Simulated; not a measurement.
linear Cr chain, one Cr replaced by Nb: transmission against energy.

Method: DFT LDA, plane waves, PAW; transmission of a junction in a chain. Settings: cutoff 420 eV, 1×1×4 k-mesh, smearing width 0.05 eV, collinear spin, defect one Cr replaced by Nb, PAW set soft 2, starting moments 4.09 4.09 4.09 4.09 4.43 2.88 -0.66 2.88 4.43 4.09 4.09 4.09 μB. The run is spin-polarised, with a total moment of 52.27 μB a cell (absolute 54.81). The program's warnings: other magnetic order.

Transmission against energy, zero at the Fermi level:

```
energy (eV)  spin up  spin down
     -2.000    0.739          0
     -1.895    0.806          0
     -1.790    0.706          0
     -1.685   0.0517          0
     -1.615    0.238          0
     -1.510    0.666          0
     -1.405    0.815     8.6e-4
     -1.300    0.890    0.00272
     -1.195    0.967    0.00655
     -1.125     1.62     0.0111
     -1.090     1.08     0.0140
     -0.985     1.03     0.0918
     -0.915     1.83     0.0772
     -0.810     1.08      0.161
     -0.705     1.17      0.340
     -0.600     1.45      0.623
     -0.495     1.77      0.881
     -0.390     1.52      0.989
     -0.320     1.28      1.000
     -0.285     1.21      0.998
     -0.215     1.14      0.989
     -0.110     1.07      0.979
     -0.005     1.06      0.978
      0.100    0.995      0.983
      0.205    0.991      0.990
      0.310    0.987      0.995
      0.415    0.984      0.997
      0.485    0.983      0.998
      0.590    0.984      0.999
      0.695    0.988      0.998
      0.800    0.994      0.994
      0.905    1.000      0.985
      1.010    0.996      0.961
      1.115    0.972      0.903
      1.185    0.936      0.821
      1.290    0.836      0.562
      1.395    0.677      0.150
      1.500    0.475     0.0773
      1.605    0.533      0.313
      1.710    0.537      0.502
      1.815    0.890      0.616
      1.885     1.52      0.666
      1.955     2.00      0.704
```

In doubt: warnings of the run leave room for a lower electronic state, so energies may not be the lowest and differences between runs may mislead.

**Question.** What does this show?

Each channel passes at most one electron wave, so a value between whole numbers means that at least one channel is partly reflected. At the Fermi level the transmission is 1.06 (spin up) and 0.979 (spin down).

Run time: 2.5 min on 4 threads of Arm Neoverse V1, shared host (SCF, transmission and DOS, LDA, spin-polarised, NbCr11, 12 atoms, k-mesh 1×1×4, cutoff 420 eV).

[Logs are printed without paths, hosts, clocks, repeated set-up lines and the standing remarks that a program may print on its own settings, such as how far it seeks lower states.]

[Hosts, paths, dates, database ids (printed as entryN), source tags and the programs' standing remarks are cut or masked in the printed files.]
